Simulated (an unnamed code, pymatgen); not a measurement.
# From a powder pattern to the unit cell

A single-phase powder gives the lines below with neutrons of λ = 2.52 Å. It contains Os and Sc.

Calculated pattern (pymatgen): kinematic powder neutron diffraction, constant wavelength, bound coherent scattering lengths of natural elements, Lorentz factor 1/(sin² θ cos θ), nuclear scattering alone, no thermal factor. Listed are all lines between 10° and 90°.

```tsv
2θ (°)	I
36.672	0.1
41.901	0.3
54.016	0.1
67.068	100.0
69.608	0.1
77.979	20.7
79.914	40.2
```

Q: What are the crystal system, the lattice parameters and the possible space groups?

The lines index on tetragonal axes, where 1/d² = (h² + k²)/a² + l²/c². Least squares over the listed lines gives 1/a² = 0.064946 and 1/c² = 0.015584 Å⁻².

```
2θ (°)  1/d² obs  hkl  1/d² calc
36.672   0.06234  002    0.06234
41.901   0.08053  101    0.08053
54.016   0.12989  110    0.12989
67.068   0.19223  112    0.19223
69.608   0.20520  103    0.20520
77.979   0.24935  004    0.24935
79.914   0.25979  200    0.25979
```

Cell: a = 3.9239 Å, c = 8.0105 Å; volume 123.3 Å³.

All indices obey h+k+l=2n, so the lattice is body-centred (I). The space group sets no further condition on zones or rows. Absences alone leave I4, I-4, I4/m, I422, I4mm, I-4m2, I-42m and I4/mmm; intensities must choose among them.

The lines alone don't give the cell's content. In the model, 2 formula units of ScOs3 fill the cell, 15.4 Å³ a site, density 16.58 g/cm³.

The pattern was computed from this structure, ScOs3, I4/mmm (no. 139):

| site | atom | x | y | z |
| --- | --- | --- | --- | --- |
| 2b | Os | 1/2 | 1/2 | 0 |
| 4d | Os | 1/2 | 0 | 1/4 |
| 2a | Sc | 0 | 0 | 0 |

A made-up structure: cell and coordinates come from a PBE relaxation of a made-up starting structure.

Measured cost of the runs behind these results (ScOs3), all on 4 threads of Intel Xeon Platinum 8488C (Sapphire Rapids), shared host:

| program | run | level | atoms | k-mesh | cutoff | wall time |
| --- | --- | --- | --- | --- | --- | --- |
| pymatgen | neutron powder pattern | – | – | – | – | 1.2 s |
| unnamed code | cell relaxation | PBE | 4 | 9×9×9 | 420 eV | 12 s |

[Logs are printed without paths, hosts, clocks, repeated set-up lines and the standing remarks that a program may print on its own settings, such as how far it seeks lower states.]

[A formula made up here can match a known compound.]
